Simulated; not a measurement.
# Quasiparticle gap of SiSe2 (1T monolayer)

Wanted: the gap of SiSe2 (1T monolayer) with a many-body correction, and the time that it takes.

Calculated with an electronic-structure code; PBE, then G0W0 on it, plane waves, PAW.

### Step 1. The structure

The cell holds 3 atoms: 1 Si and 2 Se. Cell: a = 3.421 Å, b = 3.421 Å, c = 32.800 Å, α = 90.0°, β = 90.0°, γ = 120.0°. Vacuum lies along c.

The start is a generated structure, not a measured one. The Coulomb interaction is cut off across the vacuum.

### Step 2. Relaxation

The structure is relaxed first.

This step: DFT, PBE, plane waves, PAW; PAW set soft_1.

Contents of input.yaml:

```yaml
crystal:
  lattice:
    - [3.4209291, 0.0, 0.0]
    - [-1.71046455, 2.9626115051, 0.0]
    - [0.0, 0.0, 32.8]
  atoms:
    - { symbol: Si, position: [0.0, 0.0, 0.5] }
    - { symbol: Se, position: [0.3333333333, 0.6666666667, 0.5423796825] }
    - { symbol: Se, position: [0.6666666667, 0.3333333333, 0.4576203175] }
  periodic: [true, true, false]
kpoints:
  mp_grid: { grid: [9, 9, 1] }
hamiltonian:
  xc: pbe
  pseudopotentials: { kind: paw, paw: { folder: soft_1 } }
scf:
  occupations: { method: fermi_dirac, width: 0.02 }
relax:
  f_tol: 0.01
  max_steps: 100
  cell: {}
```

Launch:

```bash
$ dft run input.yaml --threads 4 --pin off --max-ram 17510MiB --backend cpu --events-out ev --progress --plain --runs-dir out
```

Numbers of over 12 decimals in the logs are rounded to 6 here.

Output:

```text
Engine: dft, aarch64-unknown-linux-gnu
Pseudopotentials: kind: paw
Pseudopotential: Si, paw, valence charge 4, recommended cutoff 420 eV (normal), soft_1/Si.paw
Pseudopotential: Se, paw, valence charge 16, recommended cutoff 420 eV (normal), soft_1/Se.paw
Functional definition: PBE
  parameter kappa = 0.804
  parameter beta = 0.066725
  exchange = pbe_x(kappa = kappa, mu = beta*pi^2/3)
  correlation = pbe_c(beta = beta)
Crystal: 3 atoms, lattice volume = 332.424 Å³
Basis set: ecut = 420 eV, 6481 PW (Γ), exchange–correlation on 48×48×450 points (8 copies of the dense FFT grid, shifted against one another)
Bands: 22, of which v1, the nominal top of the filled ones, is band 18 counted from 1 (17 counted from 0)
Symmetry: 12 space group operations
Space group: P-3m1 (ITA 164), of the structure as read, at distance tolerance 6.9e-5 Å
k-points: 12 of 81
Non-local potential: Si, projectors of the file, l = 0: 2, l = 1: 2, l = 2: 1
Non-local potential: Se, projectors of the file, l = 0: 2, l = 1: 2, l = 2: 3, l = 3: 1
PAW form: soft (Blöchl's): semilocal exchange-correlation on the pseudo side does not see the compensation charge
PAW one-centre angular grid: Si, 110 points (default); XC on 64 Gauss nodes
PAW one-centre angular grid: Se, 590 points (default); XC on 64 Gauss nodes
Initial density: superposition of atomic densities (neutral atoms: chi_scale 0, normalization atom)
Initial wavefunctions: pseudopotential atomic-orbital guess
Functional: x = pbe(κ = 0.804, μ = 0.219515), c = pbe(β = 0.066725)
iter 1 solved again at ethr=1.84e-3 eV; its pass at ethr=3.10e-3 eV (dr2=6.64e-1 eV) is discarded
SCF iter   1: F=—  HF=-11575.018571 eV  |F-HF|=—  |Δ(HF+E_count)|=         —  Δρ=1.45e-2  dr2=6.67e-1  ethr=1.84e-3  ⟨swp⟩=2.0  Hψ=2639  notcnv=0
preconditioner: auto → Resta (q_TF=auto, 1.884 Å⁻¹)  ε∞=1.6  [insulator: Δε(μ)=0.814 eV  Ē_g=10.621 eV  σ=0.020 eV  W_gap=1.00  n_scr=18 (ndim 8)  ℏωp=8.1 eV  f_vac=0.789  D(μ)=0.00/eV (n_scr^D=0)  ε∞_Penn≈1.6  vacuum switching on, ρ_ref=8.2e-3 e/Å³]
SCF iter   2: F=—  HF=-11574.885215 eV  |F-HF|=—  |Δ(HF+E_count)|=   1.33e-1  Δρ=6.98e-3  dr2=1.11e-1  ethr=1.84e-3  ⟨swp⟩=3.7  Hψ=479  notcnv=0
SCF iter   3: F=—  HF=-11574.873864 eV  |F-HF|=—  |Δ(HF+E_count)|=   1.14e-2  Δρ=1.74e-3  dr2=1.88e-2  ethr=3.10e-4  ⟨swp⟩=3.5  Hψ=516  notcnv=0
SCF iter   4: F=—  HF=-11574.871289 eV  |F-HF|=—  |Δ(HF+E_count)|=   2.58e-3  Δρ=5.11e-4  dr2=2.22e-3  ethr=5.22e-5  ⟨swp⟩=4.6  Hψ=531  notcnv=0
SCF iter   5: F=—  HF=-11574.870863 eV  |F-HF|=—  |Δ(HF+E_count)|=   4.25e-4  Δρ=1.68e-4  dr2=4.31e-5  ethr=6.16e-6  ⟨swp⟩=3.1  Hψ=508  notcnv=0
SCF iter   6: F=—  HF=-11574.870839 eV  |F-HF|=—  |Δ(HF+E_count)|=   2.41e-5  Δρ=4.22e-5  dr2=3.54e-6  ethr=1.20e-7  ⟨swp⟩=3.1  Hψ=443  notcnv=0
SCF iter   7: F=—  HF=-11574.870843 eV  |F-HF|=—  |Δ(HF+E_count)|=   4.00e-6  Δρ=4.92e-6  dr2=1.11e-7  ethr=9.84e-9  ⟨swp⟩=3.0  Hψ=461  notcnv=0
SCF iter   8: F=-11574.870843 eV  HF=-11574.870843 eV  |F-HF|=2.07e-9  |Δ(HF+E_count)|=   4.23e-8  Δρ=7.04e-7  dr2=1.87e-9  ethr=2.78e-10  ⟨swp⟩=7.1  Hψ=1123  notcnv=0
SCF 1 converged in 8 iterations: F = -11574.870843 eV  dr2 = 1.87e-9
  greatest PAW one-centre occupation: 1.000 electrons in one spin orbital (limit 2), on the Se atom at site 2 (counted from 0), in its partial waves of l = 2
relax step   1: F+E_penalty+E_count = -11574.87084309 eV  Δ(F+E_penalty+E_count) = +0.000e0 eV  max|allowed force component| = 9.639e-1 eV/Å  Δτ_max = 0.0000 Å  P = +4.464 N/m  Ω = 332.424 Å³  fix = [c, alpha, beta]  reactions: c +0.000 N/m  (8 SCF iters, dr2 threshold 1.00e-7 eV, accepted)
[...]
relax step   2: F+E_penalty+E_count = -11574.96316545 eV  Δ(F+E_penalty+E_count) = -9.232e-2 eV  max|allowed force component| = 2.004e-1 eV/Å  Δτ_max = 0.0712 Å  P = +1.553 N/m  Ω = 339.712 Å³  energy of the carried Pulay correction = -9.986e-5 eV  fix = [c, alpha, beta]  reactions: c +0.000 N/m  (6 SCF iters, dr2 threshold 3.00e-7 eV, accepted)
[...]
relax step   3: F+E_penalty+E_count = -11574.98191157 eV  Δ(F+E_penalty+E_count) = -1.875e-2 eV  max|allowed force component| = 2.534e-2 eV/Å  Δτ_max = 0.0273 Å  P = -0.076 N/m  Ω = 350.207 Å³  energy of the carried Pulay correction = -2.399e-4 eV  fix = [c, alpha, beta]  reactions: c -0.000 N/m  (6 SCF iters, dr2 threshold 3.00e-7 eV, accepted)
[...]
relax step   4: F+E_penalty+E_count = -11574.98203044 eV  Δ(F+E_penalty+E_count) = -1.189e-4 eV  max|allowed force component| = 2.113e-3 eV/Å  Δτ_max = 0.0024 Å  P = -0.004 N/m  Ω = 349.609 Å³  energy of the carried Pulay correction = -2.321e-4 eV  fix = [c, alpha, beta]  reactions: c -0.000 N/m  (5 SCF iters, dr2 threshold 4.01e-8 eV, accepted)
[...]
relax step   5: F+E_penalty+E_count = -11574.98223479 eV  Δ(F+E_penalty+E_count) = -2.044e-4 eV  max|allowed force component| = 2.017e-3 eV/Å  Δτ_max = 0.0000 Å  P = -0.005 N/m  Ω = 349.609 Å³  fix = [c, alpha, beta]  reactions: c -0.000 N/m  stress off target by 4.77e-3 N/m on what of the cell is left free  SCF on the basis re-selected at this cell (its energy is not comparable with the rows above)  (8 SCF iters)
basis re-selected at this cell: Δ(F+E_penalty+E_count) = -2.044e-4 eV, ΔP = -0.001 N/m vs the last step (what re-selecting the basis moved, of the pressure what is left beyond the Pulay correction that the steps carried, after the strain that the cell walked since its last selection, with what the two solves' SCF thresholds leave and, on support functions, any second-order correction that the steps lacked; it is no m [...]
SCF converged after 8 iterations
Free energy (F): -11574.982235 eV
Harris-Foulkes:  -11574.982235 eV  (|F-HF|=1.28e-9)
Internal energy: -11574.982235 eV  (E = F + TS)
E sigma→0 (E₀):  -11574.982235 eV
Entropy (-TS):   -0.000000 eV (-0.000 meV/atom)
Fermi energy:    -5.381605 eV
--- Per-component energies (eV) ---
  E_band       = -1234.118816
  E_kinetic    = 264.469422
  E_local      = -77410.922287  (includes V_loc(G=0)·N_el)
  E_nonlocal   = -688.302996
  E_hartree    = 38603.904804
  E_xc         = -227.308680
  E_vxc        = -229.504588  (∫ρ·V_xc dr)
  E_paw        = -4771.322353  (= ΣΔE_a)
  E_vpaw       = -377.667149  (= ΣTr[D̂ρ^β])
  E_aug_tail   = -0.000734  (compensation charges beyond the density's cutoff)
  E_ewald      = 32654.500589
  E_smearing   = -0.000000  (= −TS)
  E_closure    = 0.000000  (closes the sum)
  Σ components = -11574.982235   (vs F -11574.982235, Δ=0.00e0)
--- Forces (eV/Å), atoms counted from 1 ---
  atom   1  Si    -0.00000000     0.00000000     0.00000000
  atom   2  Se     0.00000000     0.00000000     0.00201701
  atom   3  Se    -0.00000000    -0.00000000    -0.00201701
  max |Σ_I F_I| component: 4.34e-19 eV/Å
--- 2D stress c σ (N/m, compression-positive) ---
       -0.004770      -0.000000      -0.000000
       -0.000000      -0.004770      -0.000000
       -0.000000      -0.000000      -0.000000
  P = ½ c Tr σ = -0.0048 N/m
--- Relaxed structure (4 steps of the walk, 4 accepted, 1 SCFs on fresh bases) ---
  F+E_penalty+E_count = -11574.98223479 eV   max|allowed force component| = 2.017e-3 eV/Å   (the final SCF, on the basis selected at the relaxed cell)
  cell:  # Å, volume = 349.6090 Å³
    - [3.508238, 0, 0]
    - [-1.754119, 3.038224, 0]
    - [0, 0, 32.8]
  atoms:
    - { symbol: Si, position: [0, 0, 0.5] }
    - { symbol: Se, position: [0.333333, 0.666667, 0.543789] }
    - { symbol: Se, position: [0.666667, 0.333333, 0.456211] }
```

It took 7 s on 4 threads of Arm Neoverse V1, shared host; peak memory 0.62 GiB; 25 s of CPU time.

Relaxation path:

```csv
step,energy less that of the first step (eV),largest force component (eV/Å),volume (Å³)
1,0.0000,0.9639,332.42
2,-0.0923,0.2004,339.71
3,-0.1111,0.0253,350.21
4,-0.1112,0.0021,349.61
5*,-0.1114,0.0020,349.61
```

Relaxation steps marked * repeat the geometry before them on a plane-wave basis chosen anew for their cell, so energy and pressure can jump there.

Forces are held to the 12 operations that the run works with; a distortion that breaks them can't arise in this run.

```csv
cell as run,before,after,change
a (Å),3.421,3.508,+2.6 %
b (Å),3.421,3.508,+2.6 %
```

The atoms that moved most (Å, along periodic axes as changes of fractional coordinates times the final cell, across vacuum about the mean position):

```csv
atom,dx,dy,dz,length
Se2,0.000,0.000,0.046,0.046
Se3,0.000,0.000,-0.046,0.046
```

Final coordinates:

```cif
data_structure
_symmetry_space_group_name_H-M 'P 1'
_symmetry_Int_Tables_number 1
_cell_length_a 3.5082
_cell_length_b 3.5082
_cell_length_c 32.8000
_cell_angle_alpha 90.000
_cell_angle_beta 90.000
_cell_angle_gamma 120.000
_cell_volume 349.61
loop_
_atom_site_label
_atom_site_type_symbol
_atom_site_fract_x
_atom_site_fract_y
_atom_site_fract_z
_atom_site_occupancy
Si1 Si 0.00000 0.00000 0.50000 1
Se2 Se 0.33333 0.66667 0.54379 1
Se3 Se 0.66667 0.33333 0.45621 1
```

### Step 3. Bands along the symmetry lines

Levels along a band path and on the mesh show where this functional puts the band edges.

The cell differs from the one that the last finished run ended in (c 32.800 → 28.900 Å).

Contents of input.yaml:

```yaml
crystal:
  lattice:
    - [3.5082383166, 0.0, 0.0]
    - [-1.7541191583, 3.0382235047, 0.0]
    - [0.0, 0.0, 28.9]
  atoms:
    - { symbol: Si, position: [0.0, 0.0, 0.5] }
    - { symbol: Se, position: [0.3333333333, 0.6666666667, 0.5496987747] }
    - { symbol: Se, position: [0.6666666667, 0.3333333333, 0.4503012253] }
  periodic: [true, true, false]
kpoints:
  mp_grid: { grid: [6, 6, 1] }
  band_path:
    path:
      - [0, 0, 0]
      - [0.5, 0, 0]
      - [0.3333333333333, 0.3333333333333, 0]
      - [0, 0, 0]
    npoints: 10
hamiltonian:
  xc: pbe
  pseudopotentials: { kind: paw, paw: { folder: soft_1 } }
scf:
  occupations: { method: fermi_dirac, width: 0.02 }
  n_extra_bands: 5
output:
  eigenvalues: true
  forces: true
  stress: true
  write_density: true
  write_potential: true
  elf: true
  volumetric_format: npy
```

Output:

```text
[...]
Crystal: 3 atoms, lattice volume = 308.040 Å³
Basis set: ecut = 420 eV, 5971 PW (Γ), exchange–correlation on 48×48×400 points (8 copies of the dense FFT grid, shifted against one another)
Bands: 23, of which v1, the nominal top of the filled ones, is band 18 counted from 1 (17 counted from 0)
Symmetry: 12 space group operations
[...]
k-points: 7 of 36
[...]
SCF iter   8: F=-11574.962401 eV  HF=-11574.962401 eV  |F-HF|=5.23e-8  |Δ(HF+E_count)|=   3.69e-7  Δρ=2.01e-6  dr2=1.05e-8  ethr=2.78e-10  ⟨swp⟩=21.0  Hψ=1607  notcnv=0
SCF 1 converged in 8 iterations: F = -11574.962401 eV  dr2 = 1.05e-8
  Residual-converged pass: ⟨swp⟩=1.0  Hψ=189  notcnv=0  max |occ|·‖R‖ = 7.0e-9 eV (tolerance 1.0e-8 eV)  dr2=1.05e-8  dr2_onsite=5.47e-8  max |Δocc| = 1.1e-15
[...]
NSCF: frozen V_eff on 31 k-points
SCF converged after 8 iterations
Free energy (F): -11574.962401 eV
[...]
Internal energy: -11574.962400 eV  (E = F + TS)
E sigma→0 (E₀):  -11574.962400 eV
Entropy (-TS):   -0.000001 eV (-0.000 meV/atom)
Fermi energy:    -5.406476 eV
[...]
--- Forces (eV/Å), atoms counted from 1 ---
  atom   1  Si     0.00000000     0.00000000     0.00000000
  atom   2  Se     0.00000000    -0.00000000    -0.02392453
  atom   3  Se    -0.00000000     0.00000000     0.02392453
  max |Σ_I F_I| component: 2.31e-18 eV/Å
--- 2D stress c σ (N/m, compression-positive) ---
        0.113097       0.000000       0.000000
       -0.000000       0.113097       0.000000
        0.000000       0.000000       0.000000
  P = ½ c Tr σ = 0.1131 N/m
--- Band table (eV; the first three rows and the last of 7) ---
  k-point 0: bands = [... 14 lower, -6.1651, -6.1651, -5.9702, -5.9702, -3.4216, -2.1632, -1.3240, -1.3240, ... 1 higher]
  k-point 1: bands = [... 14 lower, -7.2895, -7.2477, -6.9133, -5.6586, -2.9506, -1.5433 (-1.5433°), -0.6947 (-0.6947°), -0.3430, ... 1 higher]
  k-point 2: bands = [... 14 lower, -8.6444, -8.2061, -6.6958, -6.0337, -4.4748, -1.1789, -0.7066, 0.1490, ... 1 higher]
  k-point 6: bands = [... 14 lower, -10.3676, -9.9420, -6.8622, -6.8622, -3.6135, -0.1437, -0.1437, 0.8922, ... 1 higher]
  ° read free of the cell's end (the report's vacuum.weakly_bound_levels)
```

Run time: 2.6 s. Hardware: 4 threads; peak memory 0.57 GiB; 9.6 s of CPU time.

In the SCF lines HF is the Harris–Foulkes energy and dr2 the Hartree energy of the density residual, in eV; the loop may stop once dr2 is under the threshold and the program's other checks hold. Hψ counts applications of the Hamiltonian.

Numbers from this step:

* filled bands: 18
* gap: 0.4780 eV
* valence top at: k = (0.150, 0.000, 0.000)
* conduction bottom at: M
* least direct gap: 1.087 eV
* cell height: 28.9 Å
* thickness between outer atoms: 2.873 Å
* ionisation potential (top face): 5.646 eV
* electron affinity (top face): 5.168 eV

Over mesh and path the gap is 0.478 eV, from k = (0.150, 0.000, 0.000) to k = (0.500, 0.000, 0.000). The least direct gap found is 1.087 eV, at k = (0.500, 0.000, 0.000).

The electronic bands at the labelled points (eV, zero at the top of the highest nominally filled band):

```csv
point,band 15,band 16,band 17,band 18,band 19,band 20,band 21,band 22
Γ,-0.52,-0.52,-0.32,-0.32,2.22,3.48,4.32,4.32
halfway,-2.55,-2.14,-1.13,-0.17,1.91,4.46,5.42,5.47
M,-2.91,-2.82,-1.16,-0.61,0.48,4.22,4.90,5.52
halfway,-4.10,-3.20,-1.33,-1.05,1.72,5.05,5.45,5.91
K,-4.72,-4.30,-1.22,-1.22,2.03,5.50,5.50,6.54
halfway,-3.73,-1.90,-1.41,-0.69,2.66,4.50,5.58,5.69
Γ,-0.52,-0.52,-0.32,-0.32,2.22,3.48,4.32,4.32
```

ELF in the ca plane at fractional y = 0.000, with atoms of Si within 0.2 Å of it. It is the smooth field of the valence electrons, not physical close to the nuclei.

Values, 5 rows by 16 columns, each cell a mean:
```
0.00 0.00 0.00 0.00 0.00 0.01 0.07 0.31 0.48 0.51 0.23 0.05 0.01 0.00 0.00 0.00
0.00 0.00 0.00 0.00 0.00 0.10 0.47 0.63 0.52 0.57 0.61 0.38 0.06 0.00 0.00 0.00
0.00 0.00 0.00 0.00 0.01 0.19 0.66 0.69 0.36 0.46 0.71 0.58 0.11 0.00 0.00 0.00
0.00 0.00 0.00 0.00 0.00 0.06 0.33 0.55 0.57 0.60 0.51 0.27 0.03 0.00 0.00 0.00
0.00 0.00 0.00 0.00 0.00 0.01 0.04 0.25 0.43 0.44 0.17 0.03 0.00 0.00 0.00 0.00
```
Columns run along c (16.0 Å, from fractional 0.20 to 0.75 of the cell), rows up along a (3.5 Å). Atoms in or near the plane, at fractional coordinates: Si at (0.50, 0.00).

Electrostatic potential energy in the ca plane at fractional y = 0.000, with atoms of Si within 0.2 Å of it. With pseudopotentials it is smooth inside the atoms' cores, unlike the true potential.

Ten even steps from '0' (-28 eV) to '9' (0 eV), each cell a mean:
```
99999999999999999999861010168999999999999999
99999999999999999999874101578999999999999999
99999999999999999998777666777899999999999999
99999999999999999987667888766789999999999999
99999999999999999986567888765689999999999999
99999999999999999987777777777789999999999999
99999999999999999998876424678899999999999999
99999999999999999999872000378999999999999999
99999999999999999999860050168999999999999999
```
Columns run along c (16.0 Å, from fractional 0.20 to 0.75 of the cell; values clipped at the 3rd and 97th percentile), rows up along a (3.5 Å). Atoms in or near the plane, at fractional coordinates: Si at (0.50, 0.00).

[end of part 1 of 2]

[Paths, hosts, dates, memory and timing lines, banners, echoed tables and standing remarks are left out of the program output.]

[Logs are printed without paths, hosts, clocks, repeated set-up lines and the standing remarks that a program may print on its own settings, such as how far it seeks lower states.]

[Runs of the session that timed out or met a known fault of the program may be left out.]

[Cells called generated may have been cut or substituted from an entry of the Crystallography Open Database or the Materials Project.]

[Hosts, paths, dates, database ids (printed as entryN), source tags and the programs' standing remarks are cut or masked in the printed files.]
